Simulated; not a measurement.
# SnTe2 monolayer (2H): modes against biaxial strain in the plane of the sheet, part 2 of 2

Wanted: the shifts of the zone-centre modes of SnTe2 monolayer (2H) with strain.

DFT PBE, scalar-relativistic, plane waves, PAW; PAW set soft_1.

So far, highest optical mode at the zone centre (no LO-TO term) (cm⁻¹): step 5 (zone-centre response at rest) 105.

## (7) Zone-centre modes of the member: biaxial strain of +5 % in the plane of the sheet

The zone-centre modes follow for biaxial strain of +5 % in the plane of the sheet.

File input.yaml:

```yaml
crystal:
  lattice:
    - [3.9922915692, 0.0, 0.0]
    - [-1.9961457846, 3.4574259182, 0.0]
    - [0.0, 0.0, 32.41096548]
  atoms:
    - { symbol: Sn, position: [0.3333333333, 0.6666666667, 0.3085375537] }
    - { symbol: Te, position: [0.6666666667, 0.3333333333, 0.3701601841] }
    - { symbol: Te, position: [0.6666666667, 0.3333333333, 0.2469149233] }
  periodic: [true, true, false]
kpoints:
  mp_grid: { grid: [12, 12, 1] }
hamiltonian:
  xc: pbe
  pseudopotentials: { kind: paw, paw: { folder: soft_1 } }
scf:
  occupations: { method: methfessel_paxton, width: 0.2 }
output:
  eigenvalues: true
phonons:
  method: dfpt
```

The run is started by

```console
$ dft run input.yaml --threads 4 --pin off --max-ram 16384MiB --backend cpu --events-out ev --progress --plain --runs-dir out
```

Numbers of over 12 decimals in the logs are rounded to 6 here.

Log:

```text
[...]
Crystal: 3 atoms, lattice volume = 447.370 Å³
Basis set: ecut = 420 eV, 8821 PW (Γ), exchange–correlation on 54×54×450 points (8 copies of the dense FFT grid, shifted against one another)
Bands: 28, of which v1, the nominal top of the filled ones, is band 23 counted from 1 (22 counted from 0)
Symmetry: 12 space group operations
k-points: 43 of 144 (irreducible under 2 space group operations, time reversal used)
[...]
SCF iter  11: F=-19984.023771 eV  HF=-19984.023771 eV  |F-HF|=3.89e-10  |Δ(HF+E_count)|=   1.20e-9  S|Δr|=    0.00e0  Δρ=3.07e-8  dr2=5.67e-12  ethr=1.00e-12  ⟨swp⟩=15.8  Hψ=10253  notcnv=0
SCF 1 converged in 11 iterations: F = -19984.023771 eV  dr2 = 5.67e-12
[...]
SCF converged after 11 iterations
[...]
Free energy (F): -19984.023771 eV
[...]
Internal energy: -19984.015869 eV  (E = F + TS)
E sigma→0 (E₀):  -19984.021796 eV
Entropy (-TS):   -0.007902 eV (-2.634 meV/atom)
Fermi energy:    -5.261472 eV
[...]
--- Band table (eV; the first three rows and the last of 43) ---
  k-point 0: bands = [... 19 lower, -5.2872, -5.2872, -4.5851, -4.5795, -4.5795, -1.7446 (-1.7446°), -1.7446 (-1.7446°), -1.5687, ... 1 higher]
  k-point 1: bands = [... 19 lower, -6.0506, -5.4411, -5.0623, -4.6574, -4.1520, -1.9988, -1.6094 (-1.6093°), -1.2284, ... 1 higher]
  k-point 2: bands = [... 19 lower, -7.1242, -5.9572, -5.7982, -4.8558, -4.0787, -2.3460, -1.3585 (-1.3585°), -0.8466, ... 1 higher]
  k-point 42: bands = [... 19 lower, -8.4400, -8.2389, -6.7813, -5.7586, -5.0264, -3.0661, -0.9701, -0.9456, ... 1 higher]
  ° read free of the cell's end (the report's vacuum.weakly_bound_levels)
[...]
ASR residual: 1.020e-4 → 0.000e0 eV/Å²; symmetrization residual: 5.701e-5 eV/Å²
[...]
ASR residual per site (eV/Å²): 1.02e-4 4.34e-5 4.33e-5
  Γ frequencies (cm⁻¹): -25.85 -25.85 0.00 0.00 0.00 87.96 91.38 91.38 102.19
[...]
```

Elapsed: 2 min, on 4 threads of Arm Neoverse V1, shared host; peak memory 2 GiB.

Numbers from this step:

| Quantity | Value |
| --- | --- |
| sum-rule residual before enforcement | 1.02e-4 eV/Å² |
| highest optical mode at the zone centre (no LO-TO term) | 102.2 cm⁻¹ |
| lowest optical zone-centre mode | -25.85 cm⁻¹ |

Patterns of degenerate modes are one choice out of their space. Modes at Γ, with each element's share of the kinetic energy (negative means imaginary):

```tsv
mode	frequency (cm⁻¹)	symmetry	Sn %	Te %
1	-25.9	E''	0	100
2	-25.9	E''	0	100
3	0.0	acoustic	32	68
4	0.0	acoustic	32	68
5	0.0	acoustic	32	68
6	88.0	A1'	0	100
7	91.4	E'	68	32
8	91.4	E'	68	32
9	102.2	A2''	68	32
```

Displacements in mode 1 (-25.9 cm⁻¹), the largest set to 1:
```
Sn1  0.00  0.00  0.00
Te2  1.00  0.28  0.00
Te3 -1.00 -0.28  0.00
```

Displacements in mode 7 (91.4 cm⁻¹), the largest set to 1:
```
Sn1  0.00  1.00  0.00
Te2  0.00 -0.47  0.00
Te3  0.00 -0.47  0.00
```

The lowest optical mode is imaginary, 25.9i cm⁻¹, so the energy falls along it, and the highest lies at 102.2 cm⁻¹.

Between step 5 and this run (strain 5 %) the value for the highest optical mode at the zone centre (no LO-TO term) moves from 105 cm⁻¹ to 102 cm⁻¹ (-3 %).

## (8) Relaxation of a member: biaxial strain of -3 % in the plane of the sheet

The cell takes a biaxial strain of -3 % in the plane of the sheet. The cell is held, and the atoms relax in it.

input.yaml, the sections that differ from step 7:

```yaml
crystal:
  lattice:
    - [3.6881169733, 0.0, 0.0]
    - [-1.8440584867, 3.194002991, 0.0]
    - [0.0, 0.0, 32.41096548]
  atoms:
    - { symbol: Sn, position: [0.3333333333, 0.6666666667, 0.3085375537] }
    - { symbol: Te, position: [0.6666666667, 0.3333333333, 0.3757860952] }
    - { symbol: Te, position: [0.6666666667, 0.3333333333, 0.2412890122] }
  periodic: [true, true, false]
output:
  forces: true
  stress: true
  eigenvalues: true
relax:
  adjacent_minimum: "off"
  f_tol: 0.001
  max_steps: 60
# kpoints, hamiltonian, scf: as in step 7
# phonons: removed
```

Log:

```text
[...]
Crystal: 3 atoms, lattice volume = 381.797 Å³
Basis set: ecut = 420 eV, 7489 PW (Γ), exchange–correlation on 50×50×450 points (8 copies of the dense FFT grid, shifted against one another)
Bands: 28, of which v1, the nominal top of the filled ones, is band 23 counted from 1 (22 counted from 0)
Symmetry: 12 space group operations
[...]
F+E_penalty+E_count = -19984.02570446 eV   max|allowed force component| = 9.139e-4 eV/Å
  cell:  # Å, volume = 381.7965 Å³
    - [3.688117, 2.8867579108824813e-11, 0.0]
    - [-1.844058, 3.194003, 0.0]
    - [0.0, 0.0, 32.41096548]
  atoms:
    - { symbol: Sn, position: [0.333333, 0.666667, 0.3085375537] }
    - { symbol: Te, position: [0.666667, 0.333333, 0.376329] }
    - { symbol: Te, position: [0.666667, 0.333333, 0.240746] }
[key lines of the parts left out:]
SCF converged after 4 iterations
Free energy (F): -19984.025704 eV
Fermi energy:    -4.782074 eV
P = ½ c Tr σ = 1.9389 N/m
```

The job ended after 27 s (4 threads; peak memory 0.74 GiB).

Step by step:

```tsv
step	energy less that of the first step (eV)	largest force component (eV/Å)
1	0.0000	0.0819
2	-0.0009	0.0460
3	-0.0014	0.0021
4	-0.0014	0.0021
5	-0.0014	0.0009
```

The run keeps the 12 symmetry operations that it works with, so distortions that break them were not tested.

The atoms that moved most (Å):

```tsv
atom	dx	dy	dz	length
Te2	0.000	0.000	0.018	0.018
Te3	0.000	0.000	-0.018	0.018
```

Final coordinates:

```
Sn Te
1.0
     3.68812    0.00000    0.00000
    -1.84406    3.19400    0.00000
     0.00000    0.00000   32.41097
Sn Te
1 2
Direct
  0.33333 0.66667 0.30854
  0.66667 0.33333 0.37633
  0.66667 0.33333 0.24075
```

This step gave:

```
area per atom : 3.927 Å²
```

The largest force component left is 0.91 meV/Å.

## (9) Zone-centre modes of the member: biaxial strain of -3 % in the plane of the sheet

The zone-centre modes follow for biaxial strain of -3 % in the plane of the sheet.

input.yaml, the sections that differ from step 8:

```yaml
crystal:
  lattice:
    - [3.6881169733, 0.0, 0.0]
    - [-1.8440584867, 3.194002991, 0.0]
    - [0.0, 0.0, 32.41096548]
  atoms:
    - { symbol: Sn, position: [0.3333333333, 0.6666666667, 0.3085375537] }
    - { symbol: Te, position: [0.6666666667, 0.3333333333, 0.3763286546] }
    - { symbol: Te, position: [0.6666666667, 0.3333333333, 0.2407464528] }
  periodic: [true, true, false]
output:
  eigenvalues: true
phonons:
  method: dfpt
# kpoints, hamiltonian, scf: as in step 8
# relax: removed
```

Log:

```text
[...]
Crystal: 3 atoms, lattice volume = 381.797 Å³
Basis set: ecut = 420 eV, 7489 PW (Γ), exchange–correlation on 50×50×450 points (8 copies of the dense FFT grid, shifted against one another)
Bands: 28, of which v1, the nominal top of the filled ones, is band 23 counted from 1 (22 counted from 0)
Symmetry: 12 space group operations
[...]
k-point 42: bands = [... 19 lower, -8.2097, -8.0482, -6.6945, -5.9485, -5.2199, -3.3836, -1.2607, -1.0016, ... 1 higher]
  ° read free of the cell's end (the report's vacuum.weakly_bound_levels)
[...]
ASR residual: 1.522e-4 → 0.000e0 eV/Å²; symmetrization residual: 8.067e-5 eV/Å²
[...]
ASR residual per site (eV/Å²): 1.52e-4 1.82e-5 5.24e-5
  Γ frequencies (cm⁻¹): 0.00 0.00 0.00 58.60 58.60 87.82 87.82 96.42 114.26
[...]
[key lines of the parts left out:]
SCF converged after 10 iterations
Free energy (F): -19984.025704 eV
Fermi energy:    -4.782063 eV
```

The job ended after 1.7 min (4 threads; peak memory 1.8 GiB; 6.6 min of CPU time).

This step gave:

* sum-rule residual before enforcement: 1.52e-4 eV/Å²
* highest optical mode at the zone centre (no LO-TO term): 114.3 cm⁻¹
* lowest optical zone-centre mode: 58.6 cm⁻¹

Patterns of degenerate modes are one choice out of their space. Modes at Γ, with each element's share of the kinetic energy:

```tsv
mode	frequency (cm⁻¹)	symmetry	Sn %	Te %
1	0.0	acoustic	32	68
2	0.0	acoustic	32	68
3	0.0	acoustic	32	68
4	58.6	E''	0	100
5	58.6	E''	0	100
6	87.8	E'	68	32
7	87.8	E'	68	32
8	96.4	A1'	0	100
9	114.3	A2''	68	32
```

The lowest optical mode is real, 58.6 cm⁻¹, and the highest lies at 114.3 cm⁻¹.

For the highest optical mode at the zone centre (no LO-TO term), step 5 gave 105 cm⁻¹; this run, with strain -3 %, gives 114 cm⁻¹ (+8 %).

## (10) The series together

The members are set side by side, also those not shown above.

Energies are extrapolated to zero smearing, and E0 is that at rest; imaginary frequencies occur in the series; the cell is clamped and the atoms are relaxed; all runs use 12×12×1 k points and Methfessel-Paxton smearing of 0.2 eV. State of the crystal along the series:

```tsv
strain (%)	E - E0 (meV/atom)
-3	14.56
-2	6.26
-1	1.406
0	0
1	1.569
2	4.274
3	7.513
4	12.18
5	15.68
```

Optical modes are counted from below at rest and tracked from member to member by their patterns, and modes that stay within 0.3 cm⁻¹ of each other stand once; labels, where given, are those at rest; imaginary frequencies occur in the series; the cell is clamped and the atoms are relaxed; all runs use 12×12×1 k points and Methfessel-Paxton smearing of 0.2 eV. Optical modes along the series:

```tsv
strain (%)	optical mode 1 E'' (cm⁻¹)	optical mode 2 E' (cm⁻¹)	optical mode 3 A1' (cm⁻¹)	optical mode 4 A2'' (cm⁻¹)
-3	58.6	87.82	96.42	114.3
-2	56.43	87.25	100.6	114.5
-1	54.63	85.66	105.8	111.2
0	53.04	83.68	103.5	105.4
1	51.2	82.13	88.28	98.61
2	48.65	85.02	80.54	93.13
3	42.6	88.97	90.58	94.17
4	27.52	87.13	76.37	97.76
5	-25.85	91.38	87.96	102.2
```

Value and slope at zero strain of a cubic (a lower polynomial where under five rows exist) through the rows within 2 % of rest. Slopes at rest:

```tsv
mode	frequency (cm⁻¹)	shift per percent of strain (cm⁻¹)
optical mode 2 E'	83.4	-2.17
optical mode 3 A1'	101.3	-10.02
optical mode 4 A2''	105.4	-6.64
```

## (11) What came out

| Quantity | Value |
| --- | --- |
| members | 9 |
| highest optical mode at the zone centre (no LO-TO term), at rest | 105.4 cm⁻¹ |
| optical mode 2 E', shift per percent | -2.17 cm⁻¹ |
| optical mode 3 A1', shift per percent | -10.02 cm⁻¹ |
| optical mode 4 A2'', shift per percent | -6.64 cm⁻¹ |

What this shows: Within 2 % of rest optical mode 2 E', optical mode 3 A1' and optical mode 4 A2'' bend away from a straight line, so a single slope holds only near rest. A mode is imaginary at strain (%) 5, where this structure is not a minimum. These are harmonic frequencies at zero temperature: anharmonic shifts, linewidths and thermal expansion are left out. Spin-orbit coupling is left out, which can matter for the heavy elements here. With no gap, or one that is small against the smearing, the frequencies hang on the k mesh and the smearing, most of all near Kohn anomalies. A semilocal functional can close a gap that the real compound would have, so the metallic treatment may be an artefact of the level. The starting cell was built on a prototype and not taken from a measurement. Only the zone centre was solved, so an instability at another wavevector cannot show here.

[Logs are printed without paths, hosts, clocks, repeated set-up lines and the standing remarks that a program may print on its own settings, such as how far it seeks lower states.]

[Hosts, paths, dates, database ids (printed as entryN), source tags and the programs' standing remarks are cut or masked in the printed files.]
